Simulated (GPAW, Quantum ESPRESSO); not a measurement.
# C K ELNES/XANES of MgNi3C (Pm-3m) from DFT, part 3 of 4

Aim: the C K edge of MgNi3C (Pm-3m) by two routes, a Lanczos recursion (XSpectra) and a sum over empty bands (GPAW), to see which features are robust.

Quantum ESPRESSO 7.5 and GPAW 26.7.0; core-hole supercells, plane-wave PAW LDA.

So far. Step 8 (Spectrum with XCH, C atom 5 (Quantum ESPRESSO)): The total-energy difference is 286.59 eV. One term is added: -6.67 eV, since the hole is spin-paired here and a spin-polarised one costs that much less in the free atom (computed apart). The photon energy is then 279.92 eV. The functional leaves an error in such absolute values: in the free atom LDA prices this hole 2.9 eV below PBE (computed apart), and PBE is itself good to a few eV.

**9. Another broadening**

Level of this step: X-ray absorption near-edge structure, plane-wave PAW LDA, one-electron final states by a Lanczos continued fraction (Quantum ESPRESSO).

The final state's lifetime shortens with energy, so measured features broaden above the edge; the saved Lanczos coefficients are redrawn with a width that grows.

The input, xspectra_plot.in:

```
&input_xspectra
   calculation='xanes_dipole', edge='K'
   prefix='x', outdir='tmp', xiabs=3, xe0=11.4587
   xonly_plot=.true., x_save_file='xanes.sav'
   xniter=3000, xcheck_conv=20, xerror=0.005
   xcoordcrys=.false., xepsilon(1)=1, xepsilon(2)=0, xepsilon(3)=0
/
&plot
   xnepoint=413, xemin=-10, xemax=45, terminator=.true., cut_occ_states=.true.
   gamma_mode='variable', gamma_energy(1)=4, gamma_energy(2)=25, gamma_value(1)=0.3, gamma_value(2)=2.5
/
&pseudos
   filecore='../C.wfc'
/
&cut_occ
   cut_desmooth=0.1, cut_stepl=0.05, cut_stepu=0.05, cut_ierror=1e-5
/
8 8 8 0 0 0
```

On the command line:

```bash
$ OMP_NUM_THREADS=1 xspectra.x -in xspectra_plot.in > xspectra_plot.out
```

Numbers of over 12 decimals in the logs are rounded to 6 here.

Output:

```text
     [... banner and references ...]
Reading input_file
     -------------------------------------------------------------------------

     calculation: xanes_dipole

     xonly_plot: TRUE
        => only the spectrum plot

     main plot parameters:
        cut_occ_states: TRUE
        gamma_mode:  variable
        -> first, constant up to point ( 4.00, 0.30) [eV]
        -> then, linear up to point (25.00, 2.50) [eV]
        -> finally, constant up to xemax
        xemin [eV]: -10.00
        xemax [eV]:  45.00
        xnepoint:  413
[...]
xemin [eV]: -10.00
        xemax [eV]:  45.00
        xnepoint:  413
        energy-dependent broadening parameter:
         -> first, constant up to point ( 4.00, 0.30) [eV]
         -> then, linear up to point (25.00, 2.50) [eV]
         -> finally, constant up to xemax
        Core level energy [eV]:  -284.2
         (from electron binding energy of neutral atoms in X-ray data booklet)

     Cross-section successfully written in xanes.dat

     -------------------------------------------------------------------------
                                END JOB XSpectra
     -------------------------------------------------------------------------
[key lines of the parts left out:]
Fermi level [eV]:  11.8052
```

It took 15 s on 1 MPI rank of Arm Neoverse V1, shared host; peak memory 0.11 GiB.

With a Lorentzian half width 0.3 eV up to 4 eV, rising linearly to 2.5 eV at 25 eV, the maxima are 0.4 eV (1.61), 2.5 eV (1.62), 3.9 eV (2.39), 6.8 eV (1.44) and 16.3 eV (1.12).

**10. Ground state of the crystal (GPAW)**

The second program starts from its own ground state, on the same cell and functional.

The input, scf.py:

```python
import numpy as np
from ase import Atoms
from ase.parallel import parprint, paropen
from gpaw import GPAW, PW, FermiDirac, Mixer, MixerDif, setup_paths
from gpaw.test import gen
setup_paths.insert(0, '.')
gen('C', name='nch1s', xcname='LDA', corehole=(1, 0, 0), write_xml=True)
from gpaw.mpi import world
world.barrier()

atoms = Atoms('Ni3MgC',
    cell=[[3.8089, 0, 0],
     [0, 3.8089, 0],
     [0, 0, 3.8089]],
    scaled_positions=[[0.5, 0.5, 0],
     [0.5, 0, 0.5],
     [0, 0.5, 0.5],
     [0, 0, 0],
     [0.5, 0.5, 0.5]],
    magmoms=[2.0, 2.0, 2.0, 0.0, 0.0],
    pbc=True)
atoms.calc = calc = GPAW(legacy_gpaw=True, mode=PW(500, force_complex_dtype=True), xc='LDA', setups={4: 'nch1s'},
    kpts={'size': (7, 7, 7), 'gamma': True}, occupations=FermiDirac(0.05),
    charge=0, mixer=MixerDif(0.05, 8, 50), maxiter=150,
    convergence={'density': 0.0001, 'eigenstates': 1e-6}, txt='scf.txt')
energy = atoms.get_potential_energy() + calc.get_reference_energy()
ef = calc.get_fermi_level()
out = dict(energy=energy, fermi=ef, forces=atoms.get_forces().tolist(), magmoms=atoms.get_magnetic_moments().tolist())
parprint(f'all-electron energy {energy:.4f} eV, Fermi level {ef:.4f} eV')
ev = np.array([[calc.get_eigenvalues(k, s) for k in range(len(calc.get_ibz_k_points()))] for s in range(calc.get_number_of_spins())])
out['homo'], out['lumo'], out['counts'] = ev[ev < ef].max(), ev[ev > ef].min(), sorted(set((ev < ef).sum((0, 2)).tolist()))
out['filled'] = (ev[:, 0] < ef).sum(1).tolist()
import json
with paropen('out.json', 'w') as f:
    json.dump(out, f)
```

On the command line:

```bash
$ OMP_NUM_THREADS=1 mpirun -n 4 gpaw python scf.py
```

Output:

```text
Input parameters:
  convergence: {density: 0.0001,
                eigenstates: 1e-06}
  kpts: {gamma: True,
         size: (7, 7, 7)}
  maxiter: 150
  mixer: {backend: pulay,
          beta: 0.05,
          method: difference,
          nmaxold: 8,
          weight: 50}
  mode: {ecut: 500.0,
         force_complex_dtype: True,
         name: pw}
  occupations: {fixmagmom: False,
                name: fermi-dirac,
[...]
2s(2) :    -0.501207     1.045313
*s    :     0.498793
2p(2) :    -0.198967     0.954320
*p    :     0.801033
*d    :     0.000000
--------------------------------

Diagonalizing with gridspacing h=0.050

state   all-electron     PAW
-------------------------------
2s:      -0.501207    -0.501829
2p:      -0.198967    -0.199729
*d:                    0.045938
*f:                    0.074849
-------------------------------
all-electron energy -130385.9470 eV, Fermi level 7.4647 eV
[key lines of the parts left out:]
Converged after 12 iterations.
Dipole moment: (-0.000000, -0.000000, -0.000000) |e|*Ang
Free energy:    -38.145477
Fermi level: 7.46474
```

The mesh shows no gap, so the system is treated as a metal and the core electron is put at the Fermi level (neutral cell).

**11. Spectrum without a core hole, C atom 5 (GPAW)**

This cheap baseline ignores the attraction of the hole: it shows the absorber's empty states as they are in the ground state. The data set with a hole of occupation 0 only carries the core orbital.

The input, xas.py:

```python
import numpy as np
from ase import Atoms
from ase.parallel import parprint, paropen
from gpaw import GPAW, PW, FermiDirac, Mixer, MixerDif, setup_paths
from gpaw.test import gen
setup_paths.insert(0, '.')
gen('C', name='nch1s', xcname='LDA', corehole=(1, 0, 0), write_xml=True)
from gpaw.mpi import world
world.barrier()

atoms = Atoms('Ni3MgC',
    cell=[[3.8089, 0, 0],
     [0, 3.8089, 0],
     [0, 0, 3.8089]],
    scaled_positions=[[0.5, 0.5, 0],
     [0.5, 0, 0.5],
     [0, 0.5, 0.5],
     [0, 0, 0],
     [0.5, 0.5, 0.5]],
    magmoms=[2.0, 2.0, 2.0, 0.0, 0.0],
    pbc=True)
atoms.calc = calc = GPAW(legacy_gpaw=True, mode=PW(500, force_complex_dtype=True), xc='LDA', setups={4: 'nch1s'},
    kpts={'size': (9, 9, 9), 'gamma': True}, occupations=FermiDirac(0.1),
    charge=0, mixer=MixerDif(0.05, 8, 50), maxiter=150,
    convergence={'density': 0.0001, 'eigenstates': 1e-6}, txt='scf.txt')
energy = atoms.get_potential_energy() + calc.get_reference_energy()
ef = calc.get_fermi_level()
out = dict(energy=energy, fermi=ef, forces=atoms.get_forces().tolist(), magmoms=atoms.get_magnetic_moments().tolist())
parprint(f'all-electron energy {energy:.4f} eV, Fermi level {ef:.4f} eV')
ev = np.array([[calc.get_eigenvalues(k, s) for k in range(len(calc.get_ibz_k_points()))] for s in range(calc.get_number_of_spins())])
out['homo'], out['lumo'], out['counts'] = ev[ev < ef].max(), ev[ev > ef].min(), sorted(set((ev < ef).sum((0, 2)).tolist()))
out['filled'] = (ev[:, 0] < ef).sum(1).tolist()

from ase.units import Ha
from gpaw.xas import dipole_matrix_elements
nb = int(calc.get_number_of_electrons() / 2) + 51
top = nb
nscf = calc.fixed_density(kpts={'size': (8, 8, 8), 'gamma': True},
    convergence={'eigenstates': 1.0}, txt='nscf.txt')
nscf.diagonalize_full_hamiltonian(nbands=nb)
cell = atoms.cell.array
ops = [cell.T @ U.T @ np.linalg.inv(cell.T) for U in nscf.wfs.kd.symmetry.op_scc]
E = np.arange(-25, 34, 0.1)
fwhm = np.interp(E, [4, 25], [0.9, 3.5])
Y, X, zero, highest = 0, 0, 1e9, 1e9
for spin in range(nscf.get_number_of_spins()):
    wfs = nscf.wfs
    A = dipole_matrix_elements(wfs.setups[4])
    eps = np.zeros((wfs.kd.nibzkpts, nb))
    d = np.zeros((3, A.shape[1], wfs.kd.nibzkpts, nb), complex)
    for kpt in wfs.kpt_u:
        if kpt.s == spin and 4 in kpt.P_ani:
            eps[kpt.k] = kpt.eps_n * Ha
            d[:, :, kpt.k] = (kpt.weight * wfs.nspins / 2) ** 0.5 * np.inner(A, kpt.P_ani[4])
    world.sum(eps)
    world.sum(d)
    T = np.einsum('amkn,bmkn->abkn', d, d.conj()).real
    T = sum(np.einsum('ai,ijkn,bj->abkn', R, T, R) for R in ops) / len(ops)
    empty = eps > ef
    zero, highest = min(zero, eps[empty].min()), min(highest, eps[:, top - 1].min())
    lines = [(eps, T, empty)] if spin == 0 else lines + [(eps, T, empty)]
for eps, T, empty in lines:
    f = np.einsum('aakn->akn', T).reshape(3, -1)
    x = eps.ravel() - zero
    w = np.interp(x, E, fwhm) / 2.35482
    g = np.exp(-0.5 * ((E[:, None] - x) / w) ** 2) / (w * (2 * np.pi) ** 0.5)
    Y = Y + (f * empty.ravel()) @ g.T
    X = X + (f * ~empty.ravel()) @ g.T
out.update(E=E.round(2).tolist(), xas=Y.tolist(), xes=X.tolist(), zero=zero, valid=highest - zero, nk=len(eps), nb=nb)
for i in range(0, len(E), 10):
    parprint(f'{E[i]:7.2f}', *(f'{v:10.3e}' for v in Y[:, i]))
import json
with paropen('out.json', 'w') as f:
    json.dump(out, f)
```

On the command line:

```bash
$ OMP_NUM_THREADS=1 mpirun -n 4 gpaw python xas.py
```

Output:

```text
Input parameters:
  convergence: {density: 0.0001,
                eigenstates: 1e-06}
  kpts: {gamma: True,
         size: (9, 9, 9)}
  maxiter: 150
  mixer: {backend: pulay,
          beta: 0.05,
          method: difference,
          nmaxold: 8,
          weight: 50}
  mode: {ecut: 500.0,
         force_complex_dtype: True,
         name: pw}
  occupations: {fixmagmom: False,
                name: fermi-dirac,
[...]
2s:      -0.501207    -0.501829
2p:      -0.198967    -0.199729
*d:                    0.045938
*f:                    0.074849
-------------------------------
all-electron energy -130385.9524 eV, Fermi level 7.4991 eV
 -25.00 1.474e-251 1.474e-251 1.474e-251
 -24.00 8.580e-242 8.580e-242 8.580e-242
 -23.00 3.179e-232 3.179e-232 3.179e-232
 -22.00 7.495e-223 7.495e-223 7.495e-223
[...]
32.00  2.006e-04  2.006e-04  2.006e-04
  33.00  2.239e-04  2.239e-04  2.239e-04
[key lines of the parts left out:]
Converged after 12 iterations.
Dipole moment: (-0.000000, -0.000000, -0.000000) |e|*Ang
Free energy:    -38.196613
Fermi level: 7.49911
```

The C K spectrum, C atom 5, no core hole (energy from the lowest empty level; intensity scaled to a mean of 1 over the first 20 eV):

```
E (eV)  intensity
  -2.0       0.00
  -1.5       0.00
  -1.0       0.01
  -0.5       0.14
   0.0       0.74
   0.5       1.34
   1.0       1.13
   1.5       0.54
   2.0       0.40
   2.5       0.58
   3.0       0.95
   3.5       1.53
   4.0       2.08
   4.5       2.02
   5.0       1.47
   5.5       1.24
   6.0       1.10
   6.5       1.27
   7.0       1.69
   7.5       1.89
   8.0       1.83
   8.5       1.57
   9.0       1.11
   9.5       0.65
  10.0       0.36
  10.5       0.25
  11.0       0.22
  11.5       0.22
  12.0       0.23
  12.5       0.25
  13.0       0.28
  13.5       0.33
  14.0       0.40
  14.5       0.51
  15.0       0.67
  15.5       0.88
  16.0       1.12
  16.5       1.35
  17.0       1.50
  17.5       1.53
  18.0       1.42
  18.5       1.23
  19.0       1.04
  19.5       0.90
  20.0       0.85
  20.5       0.85
  21.0       0.88
  21.5       0.90
  22.0       0.89
  22.5       0.86
  23.0       0.81
  23.5       0.76
  24.0       0.72
  24.5       0.70
  25.0       0.69
  25.5       0.69
  26.0       0.69
  26.5       0.68
  27.0       0.65
  27.5       0.62
  28.0       0.58
  28.5       0.54
  29.0       0.49
  29.5       0.44
  30.0       0.39
  30.5       0.36
  31.0       0.33
  31.5       0.33
  32.0       0.33
```

Main maxima below 24 eV (height): 0.6 eV (1.37), 4.2 eV (2.16), 7.6 eV (1.89), 17.3 eV (1.53) and 21.7 eV (0.90). 

The same matrix elements for filled bands give the C K emission of C atom 5 (ground-state approximation; energy from the lowest empty level, largest value 1):

```
E (eV)  emission
-24.00      0.00
-23.25      0.00
-22.50      0.00
-21.75      0.00
-21.00      0.00
-20.25      0.00
-19.50      0.00
-18.75      0.00
-18.00      0.00
-17.25      0.00
-16.50      0.00
-15.75      0.00
-15.00      0.00
-14.25      0.00
-13.50      0.00
-12.75      0.00
-12.00      0.01
-11.25      0.00
-10.50      0.00
 -9.75      0.00
 -9.00      0.00
 -8.25      0.00
 -7.50      0.28
 -6.75      0.99
 -6.00      0.78
 -5.25      0.86
 -4.50      0.87
 -3.75      0.27
 -3.00      0.22
 -2.25      0.10
 -1.50      0.08
 -0.75      0.13
  0.00      0.24
  0.75      0.02
  1.50      0.00
  2.25      0.00
  3.00      0.00
```

Emission maxima: -6.8 eV (1.00), -4.8 eV (0.98) and -0.2 eV (0.27).

**12. Reference energy of the supercell (GPAW)**

Total energies of two programs can't be mixed, so the cell and mesh of GPAW's hole run get a reference energy of their own.

Changes to scf.py since step 10:

```diff
@@ -10,15 +10,20 @@
 
-atoms = Atoms('Ni3MgC',
-    cell=[[3.8089, 0, 0],
-     [0, 3.8089, 0],
-     [0, 0, 3.8089]],
-    scaled_positions=[[0.5, 0.5, 0],
+atoms = Atoms('Ni6Mg2C2',
+    cell=[[3.8089, 0, 3.8089],
+     [0, 3.8089, 3.8089],
+     [-3.8089, 0, 3.8089]],
+    scaled_positions=[[0, 0.5, 0.5],
+     [0.5, 0.5, 0],
+     [0.5, 0, 0],
+     [0, 0, 0.5],
+     [0, 0.5, 0],
+     [0.5, 0.5, 0.5],
+     [0, 0, 0],
      [0.5, 0, 0.5],
-     [0, 0.5, 0.5],
-     [0, 0, 0],
-     [0.5, 0.5, 0.5]],
-    magmoms=[2.0, 2.0, 2.0, 0.0, 0.0],
+     [0.25, 0.5, 0.75],
+     [0.75, 0.5, 0.25]],
+    magmoms=[2.0, 2.0, 2.0, 2.0, 2.0, 2.0, 0.0, 0.0, 0.0, 0.0],
     pbc=True)
-atoms.calc = calc = GPAW(legacy_gpaw=True, mode=PW(500, force_complex_dtype=True), xc='LDA', setups={4: 'nch1s'},
-    kpts={'size': (7, 7, 7), 'gamma': True}, occupations=FermiDirac(0.05),
+atoms.calc = calc = GPAW(legacy_gpaw=True, mode=PW(500, force_complex_dtype=True), xc='LDA', setups={8: 'nch1s'},
+    kpts={'size': (7, 7, 7), 'gamma': True}, occupations=FermiDirac(0.1),
     charge=0, mixer=MixerDif(0.05, 8, 50), maxiter=150,
```

On the command line:

```bash
$ OMP_NUM_THREADS=1 mpirun -n 4 gpaw python scf.py
```

Output:

```text
Input parameters:
  convergence: {density: 0.0001,
                eigenstates: 1e-06}
  kpts: {gamma: True,
         size: (7, 7, 7)}
  maxiter: 150
  mixer: {backend: pulay,
          beta: 0.05,
          method: difference,
          nmaxold: 8,
          weight: 50}
  mode: {ecut: 500.0,
         force_complex_dtype: True,
         name: pw}
  occupations: {fixmagmom: False,
                name: fermi-dirac,
[...]
2s(2) :    -0.501207     1.045313
*s    :     0.498793
2p(2) :    -0.198967     0.954320
*p    :     0.801033
*d    :     0.000000
--------------------------------

Diagonalizing with gridspacing h=0.050

state   all-electron     PAW
-------------------------------
2s:      -0.501207    -0.501829
2p:      -0.198967    -0.199729
*d:                    0.045938
*f:                    0.074849
-------------------------------
all-electron energy -260771.9131 eV, Fermi level 7.4990 eV
[key lines of the parts left out:]
Converged after 12 iterations.
Dipole moment: (-0.000000, -0.000000, -0.000000) |e|*Ang
Free energy:    -76.399139
Fermi level: 7.49903
```

Reference energy: -260771.913 eV with the cores included.

[end of part 3 of 4]

[Banner, clock and machine lines of the logs are left out without a mark of their own.]

[Logs are printed without paths, hosts, clocks, repeated set-up lines and the standing remarks that a program may print on its own settings, such as how far it seeks lower states.]

[Hosts, paths, dates, database ids (printed as entryN), source tags and the programs' standing remarks are cut or masked in the printed files.]

[Lists of maxima count a maximum above −3 eV only where it reaches 4 % of the highest in the window and stands out from its surroundings by 2 % of it (1.5 % where it reaches 55 %); shoulders and weaker maxima are passed over, and of the rest the first, up to two pre-edge ones and the few strongest are named.]
